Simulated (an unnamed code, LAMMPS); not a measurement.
# F in place of O at several sites of amorphous ZrO2 at 4.68 g/cm^3 (84 atoms), part 3 of 3

Aim: make F in place of O at several sites of amorphous ZrO2 at 4.68 g/cm^3 (84 atoms), relax each, and compare their energies.

unnamed code; Kohn-Sham DFT, PBE, PAW (set soft_2), plane waves.

The cell: 28 Zr and 56 O. The quench rate of 50 K/ps far exceeds what a furnace or splat quench reaches. The network of bonds at the start is that of the classical potential that made the cell. The Brillouin zone is sampled at Γ only, in a cell whose shortest periodic width is 11 Å.

So far. Step 9 (F on a site of O, site O51): The relaxation converged after 7 steps, 0.738 eV below its start, with a largest force component of 0.044 eV/Å.

## (10) F on a site of O, site O78

The site has 2 bonded neighbours (Zr2) at 1.99 Å on average. 

Input and log are left out; they have the form of those shown for this kind of step.

It took 10 min on 4 threads of Intel Xeon at 2.50GHz (Skylake/Cascade Lake), shared host; peak memory 2.9 GiB; 37 min of CPU time.

The relaxation converged after 10 steps, 0.831 eV below its start, with a largest force component of 0.039 eV/Å.

The surroundings of the F atom, after relaxation, nearest first, numbered as they follow in the input and with coordinates relative to it.

```tsv
atom	x	y	z	distance (Å)	bonds
F78	0.00	0.00	0.00	0.00	2
Zr16	-0.52	-1.02	1.84	2.17	6
Zr6	0.91	1.77	-0.87	2.17	5
O75	0.01	0.83	2.69	2.82	3
O58	2.50	0.47	-1.30	2.85	3
O29	-2.36	0.00	1.73	2.93	3
O76	0.86	-2.42	1.42	2.93	3
O38	-0.40	2.99	0.15	3.02	3
O40	-0.84	0.26	-3.16	3.28	2
O51	-3.11	1.22	-0.81	3.44	3
O35	-2.96	-1.55	-1.02	3.50	3
```

The column of bonds counts only the pairs O-Zr within 2.93 Å, Zr-F within 2.71 Å; other neighbours, such as metal atoms beside each other in a compound, aren't counted, and periodic images can show an atom twice.

The largest move is 0.26 Å, by Zr16.

## (11) F on a site of O, site O30

The site has 4 bonded neighbours (Zr4) at 2.23 Å on average. 

Input and log are left out; they have the form of those shown for this kind of step.

It took 9 min on 4 threads of Intel Xeon at 2.50GHz (Skylake/Cascade Lake), shared host; peak memory 2.9 GiB; 34 min of CPU time.

The relaxation converged after 10 steps, 0.873 eV below its start, with a largest force component of 0.034 eV/Å.

## (12) F on a site of O, site O68

The site has 3 bonded neighbours (Zr3) at 2.15 Å on average. 

Input file input.yaml:

```yaml
crystal:
  lattice:
    - [10.6975, 0.0, 0.0]
    - [0.0, 10.6975, 0.0]
    - [0.0, 0.0, 10.6975]
  atoms:
    [... atom lines 1 to 64 left out ...]
    - { symbol: O, position: [0.16878, 0.82733, 0.34907] }
    - { symbol: O, position: [0.90094, 0.87798, 0.63689] }
    - { symbol: O, position: [0.1521, 0.77965, 0.64289] }
    - { symbol: F, position: [0.78869, 0.79971, 0.09134], spin: 0.6 }
    - { symbol: O, position: [0.88082, 0.25824, 0.15531] }
    - { symbol: O, position: [0.65431, 0.67997, 0.32119] }
    - { symbol: O, position: [0.79126, 0.53759, 0.95998] }
    [... atom lines 72 to 84 left out ...]
magnetization:
  spin_polarized: true
kpoints:
  mp_grid: { grid: [1, 1, 1] }
hamiltonian:
  xc: pbe
scf:
  occupations: { method: fermi_dirac, width: 0.025 }
  lower_state_search: "off"
output:
  forces: true
  eigenvalues: true
relax:
  f_tol: 0.05
  max_steps: 90
```

The run is started by

```sh
$ dft run input.yaml --threads 4 --pin off --max-ram 8192MiB --backend cpu --events-out ev --progress --plain --runs-dir out
```

Numbers of over 12 decimals in the logs are rounded to 6 here.

Output:

```text
[...]
Crystal: 84 atoms, lattice volume = 1224.185 Å³
Basis set: ecut = 420 eV, 23847 PW (Γ), exchange–correlation on 144×144×144 points (8 copies of the dense FFT grid, shifted against one another)
Bands: 422, of which v1, the nominal top of the filled ones, is band 337 counted from 1 (336 counted from 0)
Symmetry: 1 space group operations
[...]
k-points: 1
[...]
Starting moments: Σ|m| = 2.4 μB on 4 of 84 sites
[...]
SCF iter   1: F=—  HF=-149313.450991 eV  |F-HF|=—  |Δ(HF+E_count)|=         —  Δρ=4.06e-2 (↑4.06e-2 ↓3.50e-2)  dr2=9.22e1  dr2_m=6.28e-1  M=0.061 μB ∫|m|=0.429 μB  β_m=0.30  ethr=3.10e-3  ⟨swp⟩=5.0  Hψ=3153  notcnv=0  defer=74
[...]
SCF iter   3: F=—  HF=-149298.365003 eV  |F-HF|=—  |Δ(HF+E_count)|=    3.38e0  Δρ=1.37e-2 (↑1.29e-2 ↓1.37e-2)  dr2=1.05e1  dr2_m=1.98e-1  M=0.419 μB ∫|m|=0.587 μB  β_m=0.30  ethr=3.10e-3  ⟨swp⟩=3.0  Hψ=1032  notcnv=0  defer=106
[...]
SCF iter  16: F=—  HF=-149296.980709 eV  |F-HF|=—  |Δ(HF+E_count)|=   3.10e-5  Δρ=6.44e-5 (↑6.44e-5 ↓3.75e-5)  dr2=1.10e-4  dr2_m=2.29e-5  M=0.973 μB ∫|m|=1.074 μB  β_m=0.30  ethr=8.96e-8  ⟨swp⟩=2.0  Hψ=1088  notcnv=0  defer=102
[...]
spin-set hold released at iteration 16 (site moments' squared step at or under half its running peak, from the soft ceiling on): the magnetisation degrees of freedom join the quasi-Newton model from the next iteration; the mixer history was flushed
[...]
SCF iter  19: F=-149296.980748 eV  HF=-149296.980748 eV  |F-HF|=6.43e-8  |Δ(HF+E_count)|=   1.39e-5  Δρ=5.10e-6 (↑5.10e-6 ↓3.51e-6)  dr2=7.92e-7  dr2_m=6.34e-8  M=0.975 μB ∫|m|=1.079 μB  ethr=6.50e-10  ⟨swp⟩=2.5  Hψ=2789  notcnv=0
SCF 1 converged in 19 iterations: F = -149296.980748 eV  dr2 = 7.92e-7
[...]
relax step   1: F+E_penalty+E_count = -149296.98074805 eV  Δ(F+E_penalty+E_count) = +0.000e0 eV  max|allowed force component| = 2.444e0 eV/Å  Δτ_max = 0.0000 Å  (19 SCF iters, dr2 threshold 6.25e-5 eV, accepted)
[... from here on, the SCF cycles and remarks between the steps are left out ...]
relax step   2: F+E_penalty+E_count = -149297.66510009 eV  Δ(F+E_penalty+E_count) = -6.844e-1 eV  max|allowed force component| = 6.887e-1 eV/Å  Δτ_max = 0.1601 Å  (8 SCF iters, dr2 threshold 1.00e-4 eV, accepted)
relax step   3: F+E_penalty+E_count = -149297.81767954 eV  Δ(F+E_penalty+E_count) = -1.526e-1 eV  max|allowed force component| = 3.274e-1 eV/Å  Δτ_max = 0.0727 Å  (7 SCF iters, dr2 threshold 2.96e-5 eV, accepted)
relax step   4: F+E_penalty+E_count = -149297.84828612 eV  Δ(F+E_penalty+E_count) = -3.061e-2 eV  max|allowed force component| = 2.420e-1 eV/Å  Δτ_max = 0.0250 Å  (7 SCF iters, dr2 threshold 8.50e-6 eV, accepted)
relax step   5: F+E_penalty+E_count = -149297.86398287 eV  Δ(F+E_penalty+E_count) = -1.570e-2 eV  max|allowed force component| = 1.502e-1 eV/Å  Δτ_max = 0.0264 Å  (7 SCF iters, dr2 threshold 1.32e-5 eV, accepted)
relax step   6: F+E_penalty+E_count = -149297.86409133 eV  Δ(F+E_penalty+E_count) = -1.085e-4 eV  max|allowed force component| = 1.392e-1 eV/Å  Δτ_max = 0.0817 Å  (8 SCF iters, dr2 threshold 8.68e-6 eV, accepted)
relax step   7: F+E_penalty+E_count = -149297.87954587 eV  Δ(F+E_penalty+E_count) = -1.545e-2 eV  max|allowed force component| = 6.585e-2 eV/Å  Δτ_max = 0.0390 Å  (7 SCF iters, dr2 threshold 7.46e-6 eV, accepted)
relax step   8: F+E_penalty+E_count = -149297.88230906 eV  Δ(F+E_penalty+E_count) = -2.763e-3 eV  max|allowed force component| = 6.735e-2 eV/Å  Δτ_max = 0.0156 Å  (8 SCF iters, accepted)
relax step   9: F+E_penalty+E_count = -149297.88487723 eV  Δ(F+E_penalty+E_count) = -2.568e-3 eV  max|allowed force component| = 5.560e-2 eV/Å  Δτ_max = 0.0142 Å  (9 SCF iters, accepted)
relax step  10: F+E_penalty+E_count = -149297.89266397 eV  Δ(F+E_penalty+E_count) = -7.787e-3 eV  max|allowed force component| = 9.887e-2 eV/Å  Δτ_max = 0.0669 Å  (11 SCF iters, accepted)
relax step  11: F+E_penalty+E_count = -149297.89629302 eV  Δ(F+E_penalty+E_count) = -3.629e-3 eV  max|allowed force component| = 1.236e-1 eV/Å  Δτ_max = 0.0573 Å  (7 SCF iters, dr2 threshold 6.66e-6 eV, accepted)
relax step  12: F+E_penalty+E_count = -149297.90818882 eV  Δ(F+E_penalty+E_count) = -1.190e-2 eV  max|allowed force component| = 6.371e-2 eV/Å  Δτ_max = 0.0217 Å  (6 SCF iters, dr2 threshold 1.53e-5 eV, accepted)
relax step  13: F+E_penalty+E_count = -149297.91507768 eV  Δ(F+E_penalty+E_count) = -6.889e-3 eV  max|allowed force component| = 6.467e-2 eV/Å  Δτ_max = 0.0238 Å  (9 SCF iters, accepted)
relax step  14: F+E_penalty+E_count = -149297.91733242 eV  Δ(F+E_penalty+E_count) = -2.255e-3 eV  max|allowed force component| = 4.472e-2 eV/Å  Δτ_max = 0.0209 Å  (8 SCF iters, accepted)
SCF converged after 8 iterations
Magnetization: 0.9963 μB (336.9982 up, 336.0018 down)
Absolute magnetization: 1.1088 μB (∫|ρ↑−ρ↓|, with the PAW one-centre terms)
[...]
Per-site moments (μB) at R_I (Å): [(0.00107279, 0.826210), (0.00133962, 0.841016), (0.00348048, 0.860279), (0.00420496, 0.840886), (0.00124451, 0.843187), [...]
Free energy (F): -149297.917332 eV
[...]
Internal energy: -149297.916090 eV  (E = F + TS)
E sigma→0 (E₀):  -149297.916711 eV
Entropy (-TS):   -0.001242 eV (-0.015 meV/atom)
Fermi energy:    10.854165 eV
[...]
Σ components = -149297.917332   (vs F -149297.917332, Δ=0.00e0)
--- Forces (eV/Å), atoms counted from 1 ---
  atom   1  Zr     0.01270001    -0.00424727     0.00889837
  atom   2  Zr     0.00182582    -0.01882294     0.00128271
  atom   3  Zr    -0.02339999     0.00870227     0.01769304
  atom   4  Zr     0.00147545     0.00398166     0.00533593
[...]
atom  84  O      0.00747896    -0.00851407     0.00538571
  max |Σ_I F_I| component: 3.42e-5 eV/Å
--- Band table (eV) ---
[...]
--- Relaxed structure (14 steps of the walk, 14 accepted, 0 SCFs on fresh bases) ---
  F+E_penalty+E_count = -149297.91733242 eV   max|allowed force component| = 4.472e-2 eV/Å
  atoms:
    - { symbol: Zr, position: [0.625754, 0.841391, 0.225475] }
    - { symbol: Zr, position: [0.327088, 0.211128, 0.338299] }
    - { symbol: Zr, position: [0.179914, 0.435566, 0.140811] }
    - { symbol: Zr, position: [0.692592, 0.195012, 0.237099] }
[...]
- { symbol: O, position: [0.423074, 0.587642, 0.187586] }
```

The job ended after 13 min (4 threads of Intel Xeon at 2.50GHz (Skylake/Cascade Lake), shared host; peak memory 2.9 GiB; 48 min of CPU time).

The relaxation converged after 14 steps, 0.937 eV below its start, with a largest force component of 0.045 eV/Å.

The surroundings of the F atom, after relaxation, nearest first, numbered as they follow in the input and with coordinates relative to it.

```tsv
atom	x	y	z	distance (Å)	bonds	moment (μB)
F68	0.00	0.00	0.00	0.00	3	0.00
Zr1	-1.71	0.50	1.44	2.29	6	0.00
Zr10	1.56	-1.40	-1.08	2.36	6	0.16
Zr21	0.58	2.17	-0.74	2.36	6	0.01
O79	2.64	-0.36	0.40	2.69	3	0.00
O43	-0.94	2.42	0.73	2.70	3	0.00
O35	1.51	0.96	-2.04	2.71	3	0.00
O39	-2.68	0.21	-0.39	2.72	3	0.00
O70	-1.42	-1.21	2.44	3.07	2	0.00
O71	0.04	-2.82	-1.38	3.14	3	0.00
```

The column of bonds counts only the pairs O-Zr within 2.98 Å, Zr-F within 2.77 Å; other neighbours, such as metal atoms beside each other in a compound, aren't counted, and periodic images can show an atom twice.

The largest move is 0.25 Å, by Zr10.

## (13) F on a site of O, site O44

The site has 3 bonded neighbours (Zr3) at 2.17 Å on average. 

Input and log are left out; they have the form of those shown for this kind of step.

It took 13 min on 4 threads of Intel Xeon at 2.50GHz (Skylake/Cascade Lake), shared host; peak memory 2.9 GiB.

The relaxation converged after 14 steps, 1.20 eV below its start, with a largest force component of 0.048 eV/Å.

A closer look about the F atom, after relaxation: 12 atoms, nearest first, numbered in the order of the input, with positions taken from that point.

```tsv
atom	x	y	z	distance (Å)	bonds	moment (μB)
F44	0.00	0.00	0.00	0.00	2	0.00
Zr9	-1.42	-1.29	-1.02	2.17	7	0.00
Zr5	1.63	1.42	0.67	2.26	6	0.00
O38	-0.83	-2.68	0.52	2.85	3	0.00
O45	2.84	-0.33	0.18	2.87	3	0.00
O32	-2.60	-0.87	0.93	2.89	4	0.00
O73	-2.54	0.68	-1.25	2.91	3	0.00
O62	-0.44	-0.50	-2.86	2.94	4	0.00
O84	1.65	0.19	2.46	2.97	3	0.00
O42	1.47	2.23	-1.31	2.97	3	0.00
O76	0.29	2.39	1.90	3.07	3	0.00
Zr3	-1.22	-1.72	2.30	3.12	5	0.17
```

The column of bonds counts only the pairs O-Zr within 2.82 Å, Zr-F within 2.71 Å; other neighbours, such as metal atoms beside each other in a compound, aren't counted, and periodic images can show an atom twice.

The largest move is 0.58 Å, by F44.

## (14) The sites compared

All these cells hold the same atoms, so their energies can be compared with no chemical potential.

```tsv
site	neighbours	mean distance (Å)	atoms within 6 Å	energy over the best site (eV)	before relaxation (eV)	gain on relaxing (eV)	moment (μB)
O74	Zr2	1.98	61	0.00	0.00	0.92	1.0
O44	Zr3	2.17	66	0.04	0.33	1.20	1.0
O61	Zr3	2.17	61	0.07	0.33	1.17	1.0
O78	Zr2	1.99	65	0.17	0.08	0.83	0.9
O51	Zr3	2.22	64	0.18	0.00	0.74	1.0
O68	Zr3	2.15	62	0.20	0.22	0.94	1.0
O52	Zr3	2.11	62	0.36	0.60	1.16	1.0
O65	Zr4	2.29	63	0.53	0.68	1.06	1.0
O30	Zr4	2.23	68	0.86	0.82	0.87	1.0
```

Neighbours are those of the relaxed host within 2.93 Å (O-Zr); other pairs aren't counted.

## (15) What came out

The cheapest site is O74 (2 neighbours, Zr2); the dearest, O30 (4 neighbours, Zr4), costs 0.86 eV more. By coordination the energies over the best site are 0.00 to 0.17 eV with 2 neighbours, 0.04 to 0.36 eV with 3 neighbours and 0.53 to 0.86 eV with 4 neighbours. Relaxation changes the order: the best site before relaxing was O51.

Caveats: Defects are neutral and interact with their images. The reference ran with fermi-dirac smearing of 0.025 eV, but 9 of the 9 defect cells with fermi-dirac smearing of 0.025 eV, spin polarised. In a disordered cell the relaxation can also rearrange atoms far from the site. In the spin-polarised runs the search for a state of lower energy was switched off. Only 9 of the 56 O sites were tried; unless symmetry makes the others alike to these, a cheaper one may exist. A local or semilocal functional tends to spread out the unpaired spin of such defects. The stress is far from hydrostatic: its diagonal is -3.6, -7.5, -5.2 GPa, compression counted positive. The pressure of -5.4 GPa means that a free cell would contract at this level.

The DFT runs together took 2.5 h of wall time.

[Logs are printed without paths, hosts, clocks, repeated set-up lines and the standing remarks that a program may print on its own settings, such as how far it seeks lower states.]

[Hosts, paths, dates, database ids (printed as entryN), source tags and the programs' standing remarks are cut or masked in the printed files.]
